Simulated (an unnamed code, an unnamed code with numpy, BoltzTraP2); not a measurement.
# BaCaSe2 (invented, alpha-NaFeO2 type): Seebeck coefficient, 900 K against p-type doping, fitted and tested on a withheld row

System: BaCaSe2 (invented, alpha-NaFeO2 type), 1 Ca, 1 Ba and 2 Se in the cell, space group R-3m. Cell as run: a = 7.625, b = 7.625, c = 7.625 Å, angles 33.4, 33.4, 33.4°, 4 atoms. From the study “BaCaSe2 (invented, alpha-NaFeO2 type): band edges, effective masses and transport”.

Method: DFT PBEsol, scalar-relativistic, plane waves, PAW (unnamed code). Settings shared by all rows: cutoff 420 eV. At 300 K and 1e18 cm⁻³ the holes give a Lorenz number of 2.50e-8 V²/K², against 1.86e-8 for one parabolic band: non-parabolic or further bands raise it, and so does an edge that the interpolation resolves poorly, so the value is rough. Semilocal functionals usually give gaps that are too small, and light masses that are too light along with them. Spin–orbit coupling is left out, which can shift and split bands of the heavier elements. The structure was built on a prototype and is not known to exist; its stability against other structures was not tested.

Boltzmann transport in rigid bands with a constant relaxation time, without phonon drag. Mean of the diagonal.

The table, with one value held back:

| p-type doping (cm⁻³) | Seebeck coefficient, 900 K (μV/K) |
| --- | --- |
| 1.000e17 | 902.3 |
| 1.000e18 | 707.5 |
| 3.000e18 | 613.0 |
| 1.000e19 | 509.8 |
| 3.000e19 | ? |
| 1.000e20 | 318.0 |
| 3.000e20 | 234.3 |
| 1.000e21 | 154.8 |

What Seebeck coefficient, 900 K should the row at p-type doping = 3.000e19 cm⁻³ hold? Fit a suitable law to the other rows.

**Law.** For a non-degenerate semiconductor the Seebeck coefficient moves by (k/e) ln 10 = 198 μV/K for each decade of carriers, a straight line in log10 n. Only rows with |S| over 200 μV/K (a picked bound, near the onset of degeneracy) and past any maximum of |S| are used. In symbols, S = c0 + c1 log10 n, with Seebeck coefficient, 900 K in μV/K.

**Fit.** Least squares on 6 rows: the means are 18.8257 for log10 n and 547.483 for the value; the sums about the means are Sxx = 8.27271 and Sxy = -1595.97. So c1 = Sxy/Sxx = -192.92 and c0 = 547.483 − c1 × 18.8257 = 4179.33.

| p-type doping (cm⁻³) | log10 n | computed | fit | computed − fit |
| --- | --- | --- | --- | --- |
| 1.000e17 | 17 | 902.3 | 899.69 | 2.61 |
| 1.000e18 | 18 | 707.5 | 706.77 | 0.73 |
| 3.000e18 | 18.477 | 613.0 | 614.75 | -1.75 |
| 1.000e19 | 19 | 509.8 | 513.85 | -4.05 |
| 1.000e20 | 20 | 318.0 | 320.93 | -2.93 |
| 3.000e20 | 20.477 | 234.3 | 228.91 | 5.39 |

The slope is -193 μV/K a decade, 97 % of the non-degenerate 198.

**Prediction.** At p-type doping = 3.000e19 cm⁻³, log10 n = 19.477, so the law predicts 421.83 μV/K. The computed value is 416.8 μV/K, 5.03 below the prediction (1.2 % of it). The row lies between fitted rows, so this is an interpolation. The miss is 1.5 times the rms residual of the fit, 3.28.

Measured cost of this study's runs, whether or not they are used above (unnamed code, PBEsol, BaCaSe2, 4 atoms, cutoff 420 eV), all on 2 threads of Intel Xeon Platinum 8259CL at 2.50GHz (Skylake/Cascade Lake), shared host:

| run | k-mesh | dense mesh | runs | wall time |
| --- | --- | --- | --- | --- |
| SCF | 6×6×6 | – | 1 | 7.5 s |
| cell relaxation | 6×6×6 | – | 1 | 18 s |
| cell relaxation | 9×9×9 | – | 2 | 19 to 44 s each |
| SCF | 9×9×9 | – | 1 | 8.2 s |
| SCF, dense-mesh levels and bands, from a saved state | 9×9×9 | 18×18×18 | 1 | 46 s |
| SCF and states at listed k-points, from a saved state | 9×9×9 | – | 1 | 19 s |

[Hosts, paths, dates, database ids (printed as entryN), source tags and the programs' standing remarks are cut or masked in the printed files.]
